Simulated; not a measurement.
**Lattice dynamics of TlCl (model cell, started as zinc blende)**

Task: relax TlCl (model cell, started as zinc blende), then find its harmonic phonons.

Main program and level: unnamed code; DFT PBEsol, scalar-relativistic, plane waves, PAW.

The structure was built from a prototype and need not be the compound's stable phase.

### Step 1. Set-up

Symmetry: F-43m, No. 216, cubic system. Conventional cell: a = 7.185 Å, b = 7.185 Å, c = 7.185 Å, α = 90.00°, β = 90.00°, γ = 90.00°. Nearest to Tl lie 4 Cl at 3.11 Å. Nearest to Cl lie 4 Tl at 3.11 Å. Farther neighbours and most contacts between anions are not listed.

### Step 2. Bringing the structure to rest

The cell and atoms are relaxed, since residual forces and stress would shift the frequencies.

input.yaml reads:

```yaml
crystal:
  lattice:
    - [0.0, 3.59274, 3.59274]
    - [3.59274, 0.0, 3.59274]
    - [3.59274, 3.59274, 0.0]
  atoms:
    - { symbol: Tl, position: [0.0, 0.0, 0.0] }
    - { symbol: Cl, position: [0.25, 0.25, 0.25] }
kpoints:
  mp_grid: { grid: [6, 6, 6] }
hamiltonian:
  xc: pbesol
scf:
  occupations: { method: gaussian, width: 0.02 }
output:
  forces: true
  stress: true
  eigenvalues: true
  write_density: true
  write_potential: true
  elf: true
  volumetric_format: npy
relax:
  adjacent_minimum: "off"
  f_tol: 0.005
  max_steps: 80
  cell: { stress_tol: 0.05 }
```

Started as:

```sh
dft run input.yaml --threads 4 --pin off --max-ram 7168MiB --backend cpu --events-out ev --progress --plain --runs-dir out
```

Numbers of over 12 decimals in the logs are rounded to 6 here.

What it wrote:

```text
Engine: dft, aarch64-unknown-linux-gnu
Pseudopotentials: kind: paw
Pseudopotential: Tl, paw, valence charge 13, recommended cutoff 420 eV (normal), Tl.paw
Pseudopotential: Cl, paw, valence charge 7, recommended cutoff 420 eV (normal), Cl.paw
Functional definition: PBEsol
  exchange = pbesol_x
  correlation = pbesol_c
Crystal: 2 atoms, lattice volume = 92.749 Å³
Basis set: ecut = 420 eV, 1837 PW (Γ), exchange–correlation on 72×72×72 points (8 copies of the dense FFT grid, shifted against one another)
Bands: 14, of which v1, the nominal top of the filled ones, is band 10 counted from 1 (9 counted from 0)
Symmetry: 24 space group operations
Space group: F-43m (ITA 216), of the structure as read, at distance tolerance 4.5e-5 Å
k-points: 16 of 216 (time reversal used)
Non-local potential: Tl, projectors of the file, l = 0: 2, l = 1: 2, l = 2: 2, l = 3: 1
Non-local potential: Cl, projectors of the file, l = 0: 2, l = 1: 2, l = 2: 2
PAW form: soft (Blöchl's): semilocal exchange-correlation on the pseudo side does not see the compensation charge
PAW frozen core: Tl, regenerated for the run's functional, and the local potential with it (the file was generated under x = pbe(κ = 0.804, μ = 0.219515), c = pbe(β = 0.066725))
PAW frozen core: Cl, regenerated for the run's functional, and the local potential with it (the file was generated under x = pbe(κ = 0.804, μ = 0.219515), c = pbe(β = 0.066725))
PAW one-centre angular grid: Tl, 590 points (default); XC on 64 Gauss nodes
PAW one-centre angular grid: Cl, 110 points (default); XC on 64 Gauss nodes
Initial density: superposition of atomic densities (neutral atoms: chi_scale 0, normalization atom), corrected by the library's trained network
Initial wavefunctions: pseudopotential atomic-orbital guess
Functional: x = pbesol(κ = 0.804, μ = 0.123457), c = pbesol(β = 0.046)
SCF iter   1: F=—  HF=-12358.106908 eV  |F-HF|=—  |Δ(HF+E_count)|=         —  Δρ=2.17e-3  dr2=7.02e-3  ethr=1.77e-3  ⟨swp⟩=6.1  Hψ=1207  notcnv=0
preconditioner: auto → none  [insulator: Δε(μ)=3.137 eV  Ē_g=12.455 eV  σ=0.020 eV  W_gap=1.00  n_scr=14 (ndim 8)  ℏωp=17.2 eV  f_vac=0.287  D(μ)=0.00/eV (n_scr^D=0)  ε∞_Penn≈2.9]
SCF iter   2: F=—  HF=-12358.105034 eV  |F-HF|=—  |Δ(HF+E_count)|=   1.87e-3  Δρ=7.77e-4  dr2=6.00e-4  ethr=3.51e-5  ⟨swp⟩=2.2  Hψ=577  notcnv=0
SCF iter   3: F=—  HF=-12358.105124 eV  |F-HF|=—  |Δ(HF+E_count)|=   8.98e-5  Δρ=2.91e-4  dr2=5.82e-5  ethr=3.00e-6  ⟨swp⟩=2.0  Hψ=442  notcnv=0
SCF iter   4: F=—  HF=-12358.105297 eV  |F-HF|=—  |Δ(HF+E_count)|=   1.73e-4  Δρ=8.14e-5  dr2=5.09e-6  ethr=2.91e-7  ⟨swp⟩=2.0  Hψ=352  notcnv=0
SCF iter   5: F=—  HF=-12358.105315 eV  |F-HF|=—  |Δ(HF+E_count)|=   1.86e-5  Δρ=1.18e-5  dr2=1.40e-7  ethr=2.55e-8  ⟨swp⟩=2.0  Hψ=402  notcnv=0
SCF iter   6: F=-12358.105316 eV  HF=-12358.105316 eV  |F-HF|=1.59e-8  |Δ(HF+E_count)|=   1.19e-6  Δρ=3.12e-6  dr2=1.30e-8  ethr=5.00e-10  ⟨swp⟩=10.9  Hψ=1751  notcnv=0
SCF 1 converged in 6 iterations: F = -12358.105316 eV  dr2 = 1.30e-8
  greatest PAW one-centre occupation: 0.966 electrons in one spin orbital (limit 2), on the Tl atom at site 0 (counted from 0), in its partial waves of l = 2
relax step   1: F+E_penalty+E_count = -12358.10531643 eV  Δ(F+E_penalty+E_count) = +0.000e0 eV  max|allowed force component| = 3.146e-16 eV/Å  Δτ_max = 0.0000 Å  P = -0.847 GPa  Ω = 92.749 Å³  (6 SCF iters, dr2 threshold 1.00e-7 eV, accepted)
Crystal: 2 atoms, lattice volume = 89.690 Å³
Basis set: ecut = 420 eV, 1807 PW (Γ), exchange–correlation on 72×72×72 points (8 copies of the dense FFT grid, shifted against one another)
Initial density: handed on by an earlier stage of this run
Initial wavefunctions: those handed on with the density
iter 1 solved again at ethr=1.34e-5 eV; its pass at ethr=3.10e-3 eV (dr2=2.68e-3 eV) is discarded
SCF iter   1: F=—  HF=-12358.118970 eV  |F-HF|=—  |Δ(HF+E_count)|=         —  Δρ=1.08e-3  dr2=2.81e-3  ethr=1.34e-5  ⟨swp⟩=1.0  Hψ=1521  notcnv=0
preconditioner: auto → none  [insulator: Δε(μ)=3.120 eV  Ē_g=12.563 eV  σ=0.020 eV  W_gap=1.00  n_scr=14 (ndim 8)  ℏωp=17.5 eV  f_vac=0.274  D(μ)=0.00/eV (n_scr^D=0)  ε∞_Penn≈2.9]
SCF iter   2: F=—  HF=-12358.118158 eV  |F-HF|=—  |Δ(HF+E_count)|=   8.11e-4  Δρ=6.90e-4  dr2=4.80e-4  ethr=1.34e-5  ⟨swp⟩=2.9  Hψ=448  notcnv=0
SCF iter   3: F=—  HF=-12358.118048 eV  |F-HF|=—  |Δ(HF+E_count)|=   1.10e-4  Δρ=2.13e-4  dr2=4.70e-5  ethr=2.40e-6  ⟨swp⟩=2.0  Hψ=384  notcnv=0
SCF iter   4: F=—  HF=-12358.118056 eV  |F-HF|=—  |Δ(HF+E_count)|=   8.31e-6  Δρ=2.61e-5  dr2=1.02e-6  ethr=2.35e-7  ⟨swp⟩=2.2  Hψ=321  notcnv=0
SCF iter   5: F=-12358.118057 eV  HF=-12358.118057 eV  |F-HF|=1.79e-7  |Δ(HF+E_count)|=   9.22e-7  Δρ=9.21e-6  dr2=7.17e-8  ethr=1.00e-9  ⟨swp⟩=10.8  Hψ=1769  notcnv=0
SCF 2 converged in 5 iterations: F = -12358.118057 eV  dr2 = 7.17e-8
relax step   2: F+E_penalty+E_count = -12358.11805728 eV  Δ(F+E_penalty+E_count) = -1.274e-2 eV  max|allowed force component| = 3.331e-16 eV/Å  Δτ_max = 0.0000 Å  P = -0.451 GPa  Ω = 89.690 Å³  energy of the carried Pulay correction = +2.171e-4 eV  (5 SCF iters, dr2 threshold 2.00e-7 eV, accepted)
Crystal: 2 atoms, lattice volume = 86.442 Å³
Basis set: ecut = 420 eV, 1687 PW (Γ), exchange–correlation on 72×72×72 points (8 copies of the dense FFT grid, shifted against one another)
iter 1 solved again at ethr=1.55e-5 eV; its pass at ethr=3.10e-3 eV (dr2=3.10e-3 eV) is discarded
SCF iter   1: F=—  HF=-12358.123437 eV  |F-HF|=—  |Δ(HF+E_count)|=         —  Δρ=1.19e-3  dr2=3.26e-3  ethr=1.55e-5  ⟨swp⟩=1.0  Hψ=1549  notcnv=0
preconditioner: auto → none  [insulator: Δε(μ)=3.034 eV  Ē_g=12.638 eV  σ=0.020 eV  W_gap=1.00  n_scr=14 (ndim 8)  ℏωp=17.9 eV  f_vac=0.257  D(μ)=0.00/eV (n_scr^D=0)  ε∞_Penn≈3.0]
SCF iter   2: F=—  HF=-12358.122500 eV  |F-HF|=—  |Δ(HF+E_count)|=   9.38e-4  Δρ=7.59e-4  dr2=5.47e-4  ethr=1.55e-5  ⟨swp⟩=2.9  Hψ=448  notcnv=0
SCF iter   3: F=—  HF=-12358.122378 eV  |F-HF|=—  |Δ(HF+E_count)|=   1.22e-4  Δρ=2.39e-4  dr2=5.61e-5  ethr=2.73e-6  ⟨swp⟩=2.0  Hψ=384  notcnv=0
SCF iter   4: F=—  HF=-12358.122379 eV  |F-HF|=—  |Δ(HF+E_count)|=   1.32e-6  Δρ=2.99e-5  dr2=1.25e-6  ethr=2.80e-7  ⟨swp⟩=2.1  Hψ=311  notcnv=0
SCF iter   5: F=-12358.122380 eV  HF=-12358.122380 eV  |F-HF|=2.20e-7  |Δ(HF+E_count)|=   1.20e-6  Δρ=1.04e-5  dr2=8.74e-8  ethr=1.00e-9  ⟨swp⟩=10.9  Hψ=1813  notcnv=0
SCF 3 converged in 5 iterations: F = -12358.122380 eV  dr2 = 8.74e-8
relax step   3: F+E_penalty+E_count = -12358.12238041 eV  Δ(F+E_penalty+E_count) = -4.323e-3 eV  max|allowed force component| = 4.025e-16 eV/Å  Δτ_max = 0.0000 Å  P = +0.068 GPa  Ω = 86.442 Å³  energy of the carried Pulay correction = +4.617e-4 eV  (5 SCF iters, dr2 threshold 2.00e-7 eV, accepted)
[...]
relax step   4: F+E_penalty+E_count = -12358.12243383 eV  Δ(F+E_penalty+E_count) = -5.342e-5 eV  max|allowed force component| = 4.025e-16 eV/Å  Δτ_max = 0.0000 Å  P = +0.003 GPa  Ω = 86.809 Å³  energy of the carried Pulay correction = +4.332e-4 eV  (5 SCF iters, dr2 threshold 1.17e-8 eV, accepted)
Initial wavefunctions: pseudopotential atomic-orbital guess (no wavefunctions were taken with the density)
iter 1 solved again at ethr=1.60e-7 eV; its pass at ethr=3.10e-3 eV (dr2=3.20e-5 eV) is discarded
SCF iter   1: F=—  HF=-12358.122022 eV  |F-HF|=—  |Δ(HF+E_count)|=         —  Δρ=5.88e-5  dr2=5.39e-7  ethr=1.60e-7  ⟨swp⟩=3.1  Hψ=1950  notcnv=0
preconditioner: auto → none  [insulator: Δε(μ)=3.090 eV  Ē_g=12.626 eV  σ=0.020 eV  W_gap=1.00  n_scr=14 (ndim 8)  ℏωp=17.8 eV  f_vac=0.264  D(μ)=0.00/eV (n_scr^D=0)  ε∞_Penn≈3.0]
SCF iter   2: F=—  HF=-12358.122026 eV  |F-HF|=—  |Δ(HF+E_count)|=   4.14e-6  Δρ=2.77e-5  dr2=9.47e-8  ethr=2.69e-9  ⟨swp⟩=2.0  Hψ=309  notcnv=0
SCF iter   3: F=—  HF=-12358.122026 eV  |F-HF|=—  |Δ(HF+E_count)|=   1.58e-7  Δρ=7.38e-6  dr2=9.36e-9  ethr=4.74e-10  ⟨swp⟩=2.2  Hψ=306  notcnv=0
SCF iter   4: F=—  HF=-12358.122026 eV  |F-HF|=—  |Δ(HF+E_count)|=   1.37e-8  Δρ=1.53e-6  dr2=2.07e-9  ethr=4.68e-11  ⟨swp⟩=2.0  Hψ=384  notcnv=0
SCF iter   5: F=—  HF=-12358.122026 eV  |F-HF|=—  |Δ(HF+E_count)|=  2.02e-10  Δρ=4.55e-7  dr2=4.77e-11  ethr=1.03e-11  ⟨swp⟩=2.0  Hψ=384  notcnv=0
SCF iter   6: F=-12358.122026 eV  HF=-12358.122026 eV  |F-HF|=1.82e-12  |Δ(HF+E_count)|=  8.00e-11  Δρ=4.22e-8  dr2=5.26e-13  ethr=1.00e-12  ⟨swp⟩=5.1  Hψ=833  notcnv=0
SCF 5 converged in 6 iterations: F = -12358.122026 eV  dr2 = 5.26e-13
relax step   5: F+E_penalty+E_count = -12358.12202642 eV  Δ(F+E_penalty+E_count) = +4.074e-4 eV  max|allowed force component| = 4.210e-16 eV/Å  Δτ_max = 0.0000 Å  P = +0.002 GPa  Ω = 86.809 Å³  stress off target by 1.66e-3 GPa  SCF on the basis re-selected at this cell (its energy is not comparable with the rows above)  (6 SCF iters)
basis re-selected at this cell: Δ(F+E_penalty+E_count) = +4.074e-4 eV, ΔP = -0.002 GPa vs the last step (what re-selecting the basis moved, of the pressure what is left beyond the Pulay correction that the steps carried, after the strain that the cell walked since its last selection, with what the two solves' SCF thresholds leave and, on support functions, any second-order correction that the steps lacked; it is no m [...]
SCF converged after 6 iterations
Free energy (F): -12358.122026 eV
Harris-Foulkes:  -12358.122026 eV  (|F-HF|=1.82e-12)
Internal energy: -12358.122026 eV  (E = F + TS)
E sigma→0 (E₀):  -12358.122026 eV
Fermi energy:    2.819679 eV
--- Per-component energies (eV) ---
  E_band       = -112.872853
  E_kinetic    = 491.594738
  E_local      = -1644.550766  (includes V_loc(G=0)·N_el)
  E_nonlocal   = 348.914031
  E_hartree    = 610.442191
  E_xc         = -334.636674
  E_vxc        = -262.910987  (∫ρ·V_xc dr)
  E_paw        = -10656.664100  (= ΣΔE_a)
  E_vpaw       = -266.804390  (= ΣTr[D̂ρ^β])
  E_aug_tail   = 0.000128  (compensation charges beyond the density's cutoff)
  E_ewald      = -1173.338271
  E_core_change = 0.116697  (= ΣΔE_core)
  E_smearing   = -0.000000  (= −TS)
  E_closure    = -0.000000  (closes the sum)
  Σ components = -12358.122026   (vs F -12358.122026, Δ=0.00e0)
--- Forces (eV/Å), atoms counted from 1 ---
  atom   1  Tl    -0.00000000     0.00000000     0.00000000
  atom   2  Cl     0.00000000    -0.00000000    -0.00000000
  max |Σ_I F_I| component: 3.05e-16 eV/Å
--- Stress (GPa, compression-positive) ---
        0.001662      -0.000000      -0.000000
       -0.000000       0.001662       0.000000
       -0.000000      -0.000000       0.001662
  P = ⅓ Tr σ = 0.0017 GPa (0.017 kbar)
--- Band table (eV; the first three rows and the last of 16) ---
  k-point 0: bands = [... 6 lower, -2.1810, -0.2151, -0.2151, -0.2151, 6.3114, 6.3114, 6.3114, 8.3292]
  k-point 1: bands = [... 6 lower, -2.4583, -0.2649, -0.2649, 0.0440, 5.6940, 6.4176, 6.4176, 9.4029]
  k-point 2: bands = [... 6 lower, -2.8979, -0.3606, -0.3606, 0.3848, 5.3319, 6.5770, 6.5770, 9.9535]
  k-point 15: bands = [... 6 lower, -3.1866, -0.7778, -0.7375, 1.2747, 4.9392, 6.3439, 7.2647, 8.7335]
--- Relaxed structure (4 steps of the walk, 4 accepted, 1 SCFs on fresh bases) ---
  F+E_penalty+E_count = -12358.12202642 eV   max|allowed force component| = 4.210e-16 eV/Å   (the final SCF, on the basis selected at the relaxed cell)
  cell:  # Å, volume = 86.8094 Å³
    - [0, 3.514355, 3.514355]
    - [3.514355, 0, 3.514355]
    - [3.514355, 3.514355, 0]
  atoms:
    - { symbol: Tl, position: [0, 0, 0] }
    - { symbol: Cl, position: [0.25, 0.25, 0.25] }
```

It took 7.9 s on 4 threads of Arm Neoverse N1, shared host; peak memory 0.38 GiB; 23 s of CPU time.

Step by step:

| step | energy less that of the first step (eV) | largest force component (eV/Å) | pressure (GPa) | volume (Å³) |
| --- | --- | --- | --- | --- |
| 1 | 0.0000 | 0.0000 | -0.85 | 92.75 |
| 2 | -0.0127 | 0.0000 | -0.45 | 89.69 |
| 3 | -0.0171 | 0.0000 | 0.07 | 86.44 |
| 4 | -0.0171 | 0.0000 | 0.00 | 86.81 |
| 5* | -0.0167 | 0.0000 | 0.00 | 86.81 |

Relaxation steps marked * repeat the geometry before them on a plane-wave basis chosen anew for their cell, so energy and pressure can jump there.

Forces are held to the 24 operations that the run works with; a distortion that breaks them can't arise in this run.

| conventional cell, symmetrised | before | after | change |
| --- | --- | --- | --- |
| a (Å) | 7.185 | 7.029 | -2.2 % |
| b (Å) | 7.185 | 7.029 | -2.2 % |
| c (Å) | 7.185 | 7.029 | -2.2 % |
| volume (Å³/atom) | 46.37 | 43.40 | -6.4 % |

Final coordinates:

```cif
data_structure
_symmetry_space_group_name_H-M 'P 1'
_symmetry_Int_Tables_number 1
_cell_length_a 4.9700
_cell_length_b 4.9700
_cell_length_c 4.9700
_cell_angle_alpha 60.000
_cell_angle_beta 60.000
_cell_angle_gamma 60.000
_cell_volume 86.81
loop_
_atom_site_label
_atom_site_type_symbol
_atom_site_fract_x
_atom_site_fract_y
_atom_site_fract_z
_atom_site_occupancy
Tl1 Tl 0.00000 0.00000 0.00000 1
Cl2 Cl 0.25000 0.25000 0.25000 1
```

This step gave:

```
pressure           : 0.001662 GPa
gap on the k-mesh  : 3.090 eV
volume per atom    : 43.40 Å³
direct gap on mesh : 3.163 eV
```

ELF in the ac plane of a cell with a along [110], b along [-110] and c along [001] of the cube at fractional y = 0.000, with atoms of Tl and Cl within 0.2 Å of it. It is the smooth field of the valence electrons, not physical close to the nuclei.

Values, 10 rows by 16 columns, each cell a mean:
```
0.20 0.35 0.19 0.46 0.54 0.22 0.31 0.26 0.20 0.35 0.19 0.46 0.54 0.22 0.31 0.26
0.35 0.20 0.53 0.82 0.81 0.67 0.21 0.32 0.35 0.20 0.53 0.82 0.81 0.67 0.21 0.32
0.09 0.22 0.77 0.72 0.61 0.83 0.37 0.08 0.09 0.22 0.77 0.72 0.61 0.83 0.37 0.08
0.01 0.23 0.67 0.83 0.83 0.74 0.35 0.03 0.01 0.23 0.67 0.83 0.83 0.74 0.35 0.03
0.00 0.05 0.23 0.40 0.43 0.28 0.09 0.01 0.00 0.05 0.23 0.40 0.43 0.28 0.09 0.01
0.00 0.00 0.01 0.03 0.03 0.02 0.00 0.00 0.00 0.00 0.01 0.03 0.03 0.02 0.00 0.00
0.01 0.01 0.00 0.00 0.00 0.00 0.00 0.01 0.01 0.01 0.00 0.00 0.00 0.00 0.00 0.01
0.17 0.12 0.04 0.00 0.00 0.02 0.10 0.16 0.17 0.12 0.04 0.00 0.00 0.02 0.10 0.16
0.40 0.38 0.22 0.02 0.01 0.15 0.36 0.40 0.40 0.38 0.22 0.02 0.01 0.15 0.36 0.40
0.14 0.40 0.25 0.06 0.06 0.17 0.41 0.19 0.14 0.40 0.25 0.06 0.06 0.17 0.41 0.19
```
Columns run along a (9.9 Å), rows up along c (7.0 Å), edges of the conventional cell, whose origin can differ from the input's. Atoms in or near the plane, at fractional coordinates: Tl at (0.50, 0.00), Tl at (0.00, 0.00), Cl at (0.75, 0.75), Cl at (0.25, 0.75).

Valence density in the ac plane of a cell with a along [110], b along [-110] and c along [001] of the cube at fractional y = 0.000, with atoms of Tl and Cl within 0.2 Å of it. It is the smooth field of the valence electrons, not physical close to the nuclei.

Ten steps, logarithmic in the rise over the least value, from '0' (0.0 e/Å³) to '9' (7.7 e/Å³), each cell a mean:
```
9863111111257998631111112579
7642223332235776422233322357
5432345654223454323456542234
2212466665321222124666653212
0012465365311000124653653110
0002466665310000024666653100
0001345653200000013456532000
0000123332100000001233321000
0000011111000000000111110000
0000000000000000000000000000
0000000000000000000000000000
0000000000000000000000000000
0000000000000000000000000000
0000000000000000000000000000
1100000000001111000000000011
3221000000012332210000000123
6532000000134665320000001346
8753100000246887531000002468
9863100001257998631000012579
```
Columns run along a (9.9 Å), rows up along c (7.0 Å), edges of the conventional cell, whose origin can differ from the input's. Atoms in or near the plane, at fractional coordinates: Tl at (0.50, 0.00), Tl at (0.00, 0.00), Cl at (0.75, 0.75), Cl at (0.25, 0.75).

Electrostatic potential energy in the ac plane of a cell with a along [110], b along [-110] and c along [001] of the cube at fractional y = 0.000, with atoms of Tl and Cl within 0.2 Å of it. With pseudopotentials it is smooth inside the atoms' cores, unlike the true potential.

Ten even steps from '0' (-44 eV) to '9' (7 eV), each cell a mean:
```
0038999999861000389999998610
1268999999974112689999999741
6789985568998667899855689986
8999840027999989998400279999
9999820005999999998200059999
9999840027999999998400279999
9999985469999999999854699999
9999999999999999999999999999
9999999999999999999999999999
9999999999999999999999999999
9999999999999999999999999999
9999999999999999999999999999
9999999999999999999999999999
9999999999999999999999999999
9999999999999999999999999999
8899999999998888999999999988
3579999999986435799999999864
0158999999972001589999999720
1037999999850010379999998500
```
Columns run along a (9.9 Å; values clipped at the 3rd and 97th percentile), rows up along c (7.0 Å), edges of the conventional cell, whose origin can differ from the input's. Atoms in or near the plane, at fractional coordinates: Tl at (0.50, 0.00), Tl at (0.00, 0.00), Cl at (0.75, 0.75), Cl at (0.25, 0.75).

In this step the volume went from 46.37 to 43.40 Å³/atom.

### Step 3. Tight relaxation

Phonons need a cell at rest on their own settings, so the relaxation is repeated with tight tolerances on forces and stress, using the mesh and the filling of the phonon run that follows.

input.yaml reads:

```yaml
crystal:
  lattice:
    - [0.0, 3.5143545405, 3.5143545405]
    - [3.5143545405, 0.0, 3.5143545405]
    - [3.5143545405, 3.5143545405, 0.0]
  atoms:
    - { symbol: Tl, position: [0.0, 0.0, 0.0] }
    - { symbol: Cl, position: [0.25, 0.25, 0.25] }
kpoints:
  mp_grid: { grid: [8, 8, 8] }
hamiltonian:
  xc: pbesol
scf:
  occupations: { method: fixed }
output:
  forces: true
  stress: true
  eigenvalues: true
relax:
  adjacent_minimum: "off"
  f_tol: 0.001
  max_steps: 60
  cell: { stress_tol: 0.01 }
```

What it wrote:

```text
[...]
Crystal: 2 atoms, lattice volume = 86.809 Å³
Basis set: ecut = 420 eV, 1687 PW (Γ), exchange–correlation on 72×72×72 points (8 copies of the dense FFT grid, shifted against one another)
Bands: 14, of which v1, the nominal top of the filled ones, is band 10 counted from 1 (9 counted from 0)
Symmetry: 24 space group operations
[...]
k-points: 29 of 512 (time reversal used)
[...]
k-point 28: bands = [... 6 lower, -3.1812, -0.8035, -0.7505, 1.2979, 5.4590, 5.7189, 7.2506, 8.8567]
--- Relaxed structure (1 steps of the walk, 1 accepted, 1 SCFs on fresh bases) ---
[...]
cell:  # Å, volume = 86.8094 Å³
    - [0.0, 3.5143545405, 3.5143545405]
    - [3.5143545405, 0.0, 3.5143545405]
    - [3.5143545405, 3.5143545405, 0.0]
  atoms:
    - { symbol: Tl, position: [0.0, 0.0, 0.0] }
    - { symbol: Cl, position: [0.250000, 0.250000, 0.250000] }
[key lines of the parts left out:]
SCF converged after 5 iterations
Free energy (F): -12358.122028 eV
Fermi energy:    1.297947 eV
P = ⅓ Tr σ = 0.0017 GPa (0.017 kbar)
```

Elapsed: 5.6 s, on 4 threads; peak memory 0.39 GiB.

Little changed from the start: no atom moved by 0.005 Å and no cell edge by 0.1 %.

This step gave:

```yaml
pressure: 0.001667 GPa
gap_on_the_k_mesh: 3.067 eV
```

The forces vanish by symmetry and the pressure is 0.002 GPa, within the tolerances set. The cell now holds 43.40 Å³/atom.

(Part 1 of 3 ends here.)

[Logs are printed without paths, hosts, clocks, repeated set-up lines and the standing remarks that a program may print on its own settings, such as how far it seeks lower states.]

[Hosts, paths, dates, database ids (printed as entryN), source tags and the programs' standing remarks are cut or masked in the printed files.]
